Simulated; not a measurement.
# Rh(110) / 3 layers Al(110) / Rh(110): resistance against film thickness, part 2 of 3

How does the resistance across the layers grow with the film in Rh(110) / 3 layers Al(110) / Rh(110)?

unnamed code; plane-wave DFT, PBE, PAW files; ballistic transport by layer matching (Landauer), zero bias; PAW set soft_1.

So far. Step 2 (With 3 layers): The lead's potential steps by 17 meV from period to period, small in itself. The program estimates the junction's conductance to 4.5 % from the k-mesh, 0 % from the leads' distance from neutral and 6.2 % from their steps.

## 3. With 5 layers, k-mesh 14×10×1, film layers 5

The stack now holds 5 film layers; the k-mesh follows the cell, and the energies span -0.27 to 0.27 eV.

System of this step: Rh(110) / 5 layers Al(110) / Rh(110). The cell holds 18 atoms: 13 Rh and 5 Al. Cell: a = 2.689 Å, b = 3.803 Å, c = 25.587 Å, α = 90.0°, β = 90.0°, γ = 90.0°. It derives from Rh and Al. Regions: lead, 13 atoms (13 Rh); films, 5 atoms (5 Al). The structure is stacked along c, and the current runs across the ab planes.

File input.yaml:

```yaml
crystal:
  lattice:
    - [2.6891977995, 0.0, 0.0]
    - [0.0, 3.8031, 0.0]
    - [0.0, 0.0, 25.5868081615]
  atoms:
    - { symbol: Rh, position: [0.0, 0.0, 0.0262752371] }
    - { symbol: Rh, position: [0.5, 0.5, 0.0788257112] }
    - { symbol: Rh, position: [0.0, 0.0, 0.1313761853] }
    - { symbol: Rh, position: [0.5, 0.5, 0.1839266594] }
    - { symbol: Rh, position: [0.0, 0.0, 0.2364771335] }
    - { symbol: Rh, position: [0.5, 0.5, 0.2890276076] }
    - { symbol: Al, position: [0.0, 0.0, 0.3469872283] }
    - { symbol: Al, position: [0.5, 0.5, 0.4103559956] }
    - { symbol: Al, position: [0.0, 0.0, 0.4737247629] }
    - { symbol: Al, position: [0.5, 0.5, 0.5370935303] }
    - { symbol: Al, position: [0.0, 0.0, 0.6004622976] }
    - { symbol: Rh, position: [0.5, 0.5, 0.6584219183] }
    - { symbol: Rh, position: [0.0, 0.0, 0.7109723924] }
    - { symbol: Rh, position: [0.5, 0.5, 0.7635228665] }
    - { symbol: Rh, position: [0.0, 0.0, 0.8160733406] }
    - { symbol: Rh, position: [0.5, 0.5, 0.8686238147] }
    - { symbol: Rh, position: [0.0, 0.0, 0.9211742888] }
    - { symbol: Rh, position: [0.5, 0.5, 0.9737247629] }
kpoints:
  mp_grid: { grid: [14, 10, 1] }
hamiltonian:
  xc: pbe
  pseudopotentials: { kind: paw, paw: { folder: soft_1 } }
scf:
  occupations: { method: fermi_dirac, width: 0.1 }
output:
  transmission:
    leads: [[0, 1]]
    kmesh: [28, 20]
    e_range: [-0.27, 0.27]
    de: 0.036
  write_potential: true
  write_density: true
  volumetric_format: npy
```

Launch:

```sh
> dft run input.yaml --threads 4 --pin off --max-ram 8192MiB --backend cpu --events-out ev --progress --plain --runs-dir out
```

Numbers of over 12 decimals in the logs are rounded to 6 here.

What it wrote:

```text
[...]
Crystal: 18 atoms, lattice volume = 261.684 Å³
Basis set: ecut = 420 eV, 5153 PW (Γ)
Bands: 142, of which v1, the nominal top of the filled ones, is band 118 counted from 1 (117 counted from 0)
Symmetry: 8 space group operations
[...]
k-points: 48 of 140
[...]
--- Transmission ---
  basis      : 89 plane waves across, 46 finite elements along
  points     : 165, standing for a mesh of 28 x 20
[...]
filled         : 16.2 meV under the level at which it is neutral
    channels       : 3.089286e0 a spin
[...]
slowest decay  : 0.0219 /Å at (0.3929, 0.3500)
  junction   : crystal 0 to crystal 0, 0.00 to 22.90 Å
    transmission   : 9.044151e-1 a spin
[...]
resistance     : 1.0428e-3 Ω µm² beyond half of each lead's own
[key lines of the parts left out:]
SCF converged after 10 iterations
Free energy (F): -85927.248964 eV
Fermi energy:    17.717890 eV
```

Wall time 2.8 min (4 threads of Intel Xeon 6975P-C (Granite Rapids), shared host); peak memory 1.8 GiB.

Numbers from this step:

- free energy: -85927.2490 eV
- energy at zero smearing: -85926.9348 eV
- Fermi energy: 17.72 eV
- step of the lead's potential: 16.6 meV
- ballistic conductance of the lead: 2.30e15 S/m²
- estimated errors of the lead's conductance: 0, 3.4, 0.5 % (band edges, k-mesh, distance from neutral)
- lead conductance per cell: 3.032 G₀
- conductance of the junction: 6.77e14 S/m²
- junction conductance per cell: 0.8930 G₀
- estimated errors of the junction's conductance: 0.1, 0.5, 4.6, 9, 0.5 % (energy step, band edges, k-mesh, leads' steps, distance from neutral)
- area resistance that the stack adds (contact term taken off, spin by spin): 1.043 fΩ m²

Per spin. Transmission, zone mean against energy, zero at the Fermi level:

```
energy (eV)  transmission, zone mean
     -0.270                    0.834
     -0.234                    0.831
     -0.198                    0.831
     -0.162                    0.821
     -0.126                    0.840
     -0.090                    0.872
     -0.054                    0.880
     -0.018                    0.886
      0.018                    0.904
      0.054                    0.916
      0.090                    0.909
      0.126                    0.920
      0.162                    0.941
      0.198                    0.956
      0.234                    0.980
      0.270                    0.982
```

The conductance of the junction is 6.8e14 S/m², 12 % under the 7.7e14 S/m² of the last finished run.

## 4. With 6 layers, k-mesh 14×10×1, film layers 6

The stack now holds 6 film layers; the k-mesh follows the cell, and the energies span -0.27 to 0.27 eV.

System of this step: Rh(110) / 6 layers Al(110) / Rh(110). The cell holds 18 atoms: 12 Rh and 6 Al. Its edges and angles: a = 2.689 Å, b = 3.803 Å, c = 25.864 Å, α = 90.0°, β = 90.0°, γ = 90.0°. It derives from Rh and Al. Regions: lead, 12 atoms (12 Rh); films, 6 atoms (6 Al). The structure is stacked along c, and the current runs across the ab planes.

input.yaml, the sections that differ from step 3:

```yaml
crystal:
  lattice:
    - [2.6891977995, 0.0, 0.0]
    - [0.0, 3.8031, 0.0]
    - [0.0, 0.0, 25.8636137546]
  atoms:
    - { symbol: Rh, position: [0.0, 0.0, 0.0259940261] }
    - { symbol: Rh, position: [0.5, 0.5, 0.0779820782] }
    - { symbol: Rh, position: [0.0, 0.0, 0.1299701303] }
    - { symbol: Rh, position: [0.5, 0.5, 0.1819581824] }
    - { symbol: Rh, position: [0.0, 0.0, 0.2339462345] }
    - { symbol: Rh, position: [0.5, 0.5, 0.2859342866] }
    - { symbol: Al, position: [0.0, 0.0, 0.3432735939] }
    - { symbol: Al, position: [0.5, 0.5, 0.4059641563] }
    - { symbol: Al, position: [0.0, 0.0, 0.4686547188] }
    - { symbol: Al, position: [0.5, 0.5, 0.5313452812] }
    - { symbol: Al, position: [0.0, 0.0, 0.5940358437] }
    - { symbol: Al, position: [0.5, 0.5, 0.6567264061] }
    - { symbol: Rh, position: [0.0, 0.0, 0.7140657134] }
    - { symbol: Rh, position: [0.5, 0.5, 0.7660537655] }
    - { symbol: Rh, position: [0.0, 0.0, 0.8180418176] }
    - { symbol: Rh, position: [0.5, 0.5, 0.8700298697] }
    - { symbol: Rh, position: [0.0, 0.0, 0.9220179218] }
    - { symbol: Rh, position: [0.5, 0.5, 0.9740059739] }
# kpoints, hamiltonian, scf, output: as in step 3
```

What it wrote:

```text
[...]
Crystal: 18 atoms, lattice volume = 264.515 Å³
Basis set: ecut = 420 eV, 5203 PW (Γ)
Bands: 134, of which v1, the nominal top of the filled ones, is band 111 counted from 1 (110 counted from 0)
Symmetry: 8 space group operations
[...]
k-points: 48 of 140
[...]
--- Transmission ---
  basis      : 89 plane waves across, 43 finite elements along
  points     : 165, standing for a mesh of 28 x 20
[...]
filled         : 1.6 meV over the level at which it is neutral
    channels       : 3.078571e0 a spin
[...]
slowest decay  : 0.0166 /Å at (0.4643, 0.3000)
  junction   : crystal 0 to crystal 0, 0.00 to 23.17 Å
    transmission   : 9.854315e-1 a spin
[...]
resistance     : 9.3020e-4 Ω µm² beyond half of each lead's own
[key lines of the parts left out:]
SCF converged after 10 iterations
Free energy (F): -80061.742148 eV
Fermi energy:    16.887769 eV
```

Elapsed: 3 min, on 4 threads; peak memory 1.7 GiB; 10 min of CPU time.

This step gave:

- free energy: -80061.7421 eV
- energy at zero smearing: -80061.4444 eV
- Fermi energy: 16.89 eV
- step of the lead's potential: 30.2 meV
- ballistic conductance of the lead: 2.31e15 S/m²
- estimated errors of the lead's conductance: 0, 3.3, 0.1 % (band edges, k-mesh, distance from neutral)
- lead conductance per cell: 3.050 G₀
- conductance of the junction: 7.34e14 S/m²
- junction conductance per cell: 0.9685 G₀
- estimated errors of the junction's conductance: 0.5, 0.4, 5, 43.8, 0.1 % (energy step, band edges, k-mesh, leads' steps, distance from neutral)
- area resistance that the stack adds (contact term taken off, spin by spin): 0.9302 fΩ m²

Per spin. Transmission, zone mean against energy, zero at the Fermi level:

```
energy (eV)  transmission, zone mean
     -0.270                    0.845
     -0.234                    0.860
     -0.198                    0.869
     -0.162                    0.884
     -0.126                    0.899
     -0.090                    0.929
     -0.054                    0.939
     -0.018                    0.947
      0.018                    0.985
      0.054                     1.01
      0.090                     1.03
      0.126                     1.07
      0.162                     1.09
      0.198                     1.09
      0.234                     1.09
      0.270                     1.06
```

The conductance of the junction is 7.3e14 S/m², 8.5 % over the 6.8e14 S/m² of the last finished run, no more than the error estimates, leads' steps apart, of 4.6 and 5 % together. The estimate from the leads' steps, 44 %, is larger still.

## 5. With 8 layers, k-mesh 14×10×1, film layers 8

The stack now holds 8 film layers; the k-mesh follows the cell, and the energies span -0.27 to 0.27 eV.

System of this step: Rh(110) / 8 layers Al(110) / Rh(110). The cell holds 20 atoms: 12 Rh and 8 Al. Its edges and angles: a = 2.689 Å, b = 3.803 Å, c = 29.106 Å, α = 90.0°, β = 90.0°, γ = 90.0°. It derives from Rh and Al. Regions: lead, 12 atoms (12 Rh); films, 8 atoms (8 Al). The structure is stacked along c, and the current runs across the ab planes.

input.yaml, the sections that differ from step 4:

```yaml
crystal:
  lattice:
    - [2.6891977995, 0.0, 0.0]
    - [0.0, 3.8031, 0.0]
    - [0.0, 0.0, 29.1064227404]
  atoms:
    - { symbol: Rh, position: [0.0, 0.0, 0.0230979759] }
    - { symbol: Rh, position: [0.5, 0.5, 0.0692939276] }
    - { symbol: Rh, position: [0.0, 0.0, 0.1154898793] }
    - { symbol: Rh, position: [0.5, 0.5, 0.161685831] }
    - { symbol: Rh, position: [0.0, 0.0, 0.2078817828] }
    - { symbol: Rh, position: [0.5, 0.5, 0.2540777345] }
    - { symbol: Al, position: [0.0, 0.0, 0.3050287465] }
    - { symbol: Al, position: [0.5, 0.5, 0.360734819] }
    - { symbol: Al, position: [0.0, 0.0, 0.4164408914] }
    - { symbol: Al, position: [0.5, 0.5, 0.4721469638] }
    - { symbol: Al, position: [0.0, 0.0, 0.5278530362] }
    - { symbol: Al, position: [0.5, 0.5, 0.5835591086] }
    - { symbol: Al, position: [0.0, 0.0, 0.639265181] }
    - { symbol: Al, position: [0.5, 0.5, 0.6949712535] }
    - { symbol: Rh, position: [0.0, 0.0, 0.7459222655] }
    - { symbol: Rh, position: [0.5, 0.5, 0.7921182172] }
    - { symbol: Rh, position: [0.0, 0.0, 0.838314169] }
    - { symbol: Rh, position: [0.5, 0.5, 0.8845101207] }
    - { symbol: Rh, position: [0.0, 0.0, 0.9307060724] }
    - { symbol: Rh, position: [0.5, 0.5, 0.9769020241] }
# kpoints, hamiltonian, scf, output: as in step 4
```

What it wrote:

```text
[...]
Crystal: 20 atoms, lattice volume = 297.680 Å³
Basis set: ecut = 420 eV, 5853 PW (Γ)
Bands: 137, of which v1, the nominal top of the filled ones, is band 114 counted from 1 (113 counted from 0)
Symmetry: 8 space group operations
[...]
k-points: 48 of 140
[...]
--- Transmission ---
  basis      : 89 plane waves across, 47 finite elements along
  points     : 165, standing for a mesh of 28 x 20
[...]
filled         : 9.3 meV under the level at which it is neutral
    channels       : 3.085714e0 a spin
[...]
slowest decay  : 0.0154 /Å at (0.3929, 0.3500)
  junction   : crystal 0 to crystal 0, -0.00 to 26.42 Å
    transmission   : 8.634661e-1 a spin
[...]
resistance     : 1.0955e-3 Ω µm² beyond half of each lead's own
[key lines of the parts left out:]
SCF converged after 10 iterations
Free energy (F): -81136.655912 eV
Fermi energy:    15.848697 eV
```

Run time: 3 min. Hardware: 4 threads; peak memory 1.9 GiB.

Numbers from this step:

```yaml
free_energy: -81136.6559 eV
energy_at_zero_smearing: -81136.3471 eV
fermi_energy: 15.85 eV
step_of_the_lead_s_potential: 31.1 meV
ballistic_conductance_of_the_lead: 2.30e15 S/m²
estimated_errors_of_the_lead_s_conductance: 0, 3.4, 0.3 % (band edges, k-mesh, distance from neutral)
lead_conductance_per_cell: 3.039 G₀
conductance_of_the_junction: 6.54e14 S/m²
junction_conductance_per_cell: 0.8628 G₀
estimated_errors_of_the_junction_s_conductance: 0.2, 0.4, 5.8, 16.2, 0.2 % (energy step, band edges, k-mesh, leads' steps, distance from neutral)
area_resistance_that_the_stack_adds_contact_term_taken_off_spin_by_spin: 1.095 fΩ m²
```

Per spin. Table of transmission, zone mean by energy, zero at the Fermi level:

```
energy (eV)  transmission, zone mean
     -0.270                    0.959
     -0.234                    0.954
     -0.198                    0.931
     -0.162                    0.892
     -0.126                    0.902
     -0.090                    0.892
     -0.054                    0.860
     -0.018                    0.861
      0.018                    0.863
      0.054                    0.851
      0.090                    0.855
      0.126                    0.879
      0.162                    0.877
      0.198                    0.873
      0.234                    0.857
      0.270                    0.858
```

The conductance of the junction is 6.5e14 S/m², 11 % under the 7.3e14 S/m² of the last finished run. The estimate from the leads' steps, 16 %, is larger still.

## 6. With 10 layers, k-mesh 14×10×1, film layers 10

The stack now holds 10 film layers; the k-mesh follows the cell, and the energies span -0.27 to 0.27 eV.

System of this step: Rh(110) / 10 layers Al(110) / Rh(110). The cell holds 22 atoms: 12 Rh and 10 Al. Its edges and angles: a = 2.689 Å, b = 3.803 Å, c = 32.349 Å, α = 90.0°, β = 90.0°, γ = 90.0°. It derives from Rh and Al. Regions: lead, 12 atoms (12 Rh); films, 10 atoms (10 Al). The structure is stacked along c, and the current runs across the ab planes.

input.yaml, the sections that differ from step 5:

```yaml
crystal:
  lattice:
    - [2.6891977995, 0.0, 0.0]
    - [0.0, 3.8031, 0.0]
    - [0.0, 0.0, 32.3492317262]
  atoms:
    - { symbol: Rh, position: [0.0, 0.0, 0.0207825477] }
    - { symbol: Rh, position: [0.5, 0.5, 0.062347643] }
    - { symbol: Rh, position: [0.0, 0.0, 0.1039127383] }
    - { symbol: Rh, position: [0.5, 0.5, 0.1454778336] }
    - { symbol: Rh, position: [0.0, 0.0, 0.1870429289] }
    - { symbol: Rh, position: [0.5, 0.5, 0.2286080242] }
    - { symbol: Al, position: [0.0, 0.0, 0.2744515147] }
    - { symbol: Al, position: [0.5, 0.5, 0.3245734003] }
    - { symbol: Al, position: [0.0, 0.0, 0.3746952859] }
    - { symbol: Al, position: [0.5, 0.5, 0.4248171716] }
    - { symbol: Al, position: [0.0, 0.0, 0.4749390572] }
    - { symbol: Al, position: [0.5, 0.5, 0.5250609428] }
    - { symbol: Al, position: [0.0, 0.0, 0.5751828284] }
    - { symbol: Al, position: [0.5, 0.5, 0.6253047141] }
    - { symbol: Al, position: [0.0, 0.0, 0.6754265997] }
    - { symbol: Al, position: [0.5, 0.5, 0.7255484853] }
    - { symbol: Rh, position: [0.0, 0.0, 0.7713919758] }
    - { symbol: Rh, position: [0.5, 0.5, 0.8129570711] }
    - { symbol: Rh, position: [0.0, 0.0, 0.8545221664] }
    - { symbol: Rh, position: [0.5, 0.5, 0.8960872617] }
    - { symbol: Rh, position: [0.0, 0.0, 0.937652357] }
    - { symbol: Rh, position: [0.5, 0.5, 0.9792174523] }
# kpoints, hamiltonian, scf, output: as in step 5
```

What it wrote:

```text
[...]
Crystal: 22 atoms, lattice volume = 330.845 Å³
Basis set: ecut = 420 eV, 6529 PW (Γ)
Bands: 141, of which v1, the nominal top of the filled ones, is band 117 counted from 1 (116 counted from 0)
Symmetry: 8 space group operations
[...]
k-points: 48 of 140
[...]
--- Transmission ---
  basis      : 89 plane waves across, 51 finite elements along
  points     : 165, standing for a mesh of 28 x 20
[...]
filled         : 11.3 meV under the level at which it is neutral
    channels       : 3.082143e0 a spin
[...]
slowest decay  : 0.0174 /Å at (0.3929, 0.3500)
  junction   : crystal 0 to crystal 0, 0.00 to 29.66 Å
    transmission   : 8.760516e-1 a spin
[...]
resistance     : 1.0944e-3 Ω µm² beyond half of each lead's own
[key lines of the parts left out:]
SCF converged after 10 iterations
Free energy (F): -82211.552540 eV
Fermi energy:    15.048720 eV
```

Run time: 3.1 min. Hardware: 4 threads; peak memory 2.2 GiB; 11 min of CPU time.

Numbers from this step:

```
free energy                                                                : -82211.5525 eV
energy at zero smearing                                                    : -82211.2253 eV
Fermi energy                                                               : 15.05 eV
step of the lead's potential                                               : 31.4 meV
estimated errors of the lead's conductance                                 : 0, 3.4, 0.4 % (band edges, k-mesh, distance from neutral)
lead conductance per cell                                                  : 3.037 G₀
junction conductance per cell                                              : 0.8633 G₀
estimated errors of the junction's conductance                             : 0.1, 0.5, 6, 557.5, 0.7 % (energy step, band edges, k-mesh, leads' steps, distance from neutral)
area resistance that the stack adds (contact term taken off, spin by spin) : 1.094 fΩ m²
```

Per spin. Transmission, zone mean against energy, zero at the Fermi level:

```
energy (eV)  transmission, zone mean
     -0.270                    0.851
     -0.234                    0.839
     -0.198                    0.833
     -0.162                    0.832
     -0.126                    0.844
     -0.090                    0.849
     -0.054                    0.844
     -0.018                    0.838
      0.018                    0.876
      0.054                    0.893
      0.090                    0.916
      0.126                    0.924
      0.162                    0.938
      0.198                    0.937
      0.234                    0.946
      0.270                    0.935
```

The conductance of the junction is 6.5e14 S/m², 0.057 % over the 6.5e14 S/m² of the last finished run, within the error estimates, leads' steps apart, of 5.8 and 6 %. The estimate from the leads' steps, 558 %, is larger still.

## 7. The ladder

Times are for 4 threads of Intel Xeon 6975P-C (Granite Rapids), shared host. The runs compared:

```
no.  film layers  area resistance that the stack adds (contact term taken off, spin by spin) (fΩ m²)  conductance of the junction (S/m²)     time  memory (GiB)
  1            3                                                                              0.8618                             7.72e14  5.9 min           2.2
  2            5                                                                               1.043                             6.77e14  2.8 min           1.8
  3            6                                                                              0.9302                             7.34e14    3 min           1.7
  4            8                                                                               1.095                             6.54e14    3 min           1.9
  5           10                                                                               1.094                             6.54e14  3.1 min           2.2
```

[end of part 2 of 3]

[Logs are printed without paths, hosts, clocks, repeated set-up lines and the standing remarks that a program may print on its own settings, such as how far it seeks lower states.]

[Hosts, paths, dates, database ids (printed as entryN), source tags and the programs' standing remarks are cut or masked in the printed files.]
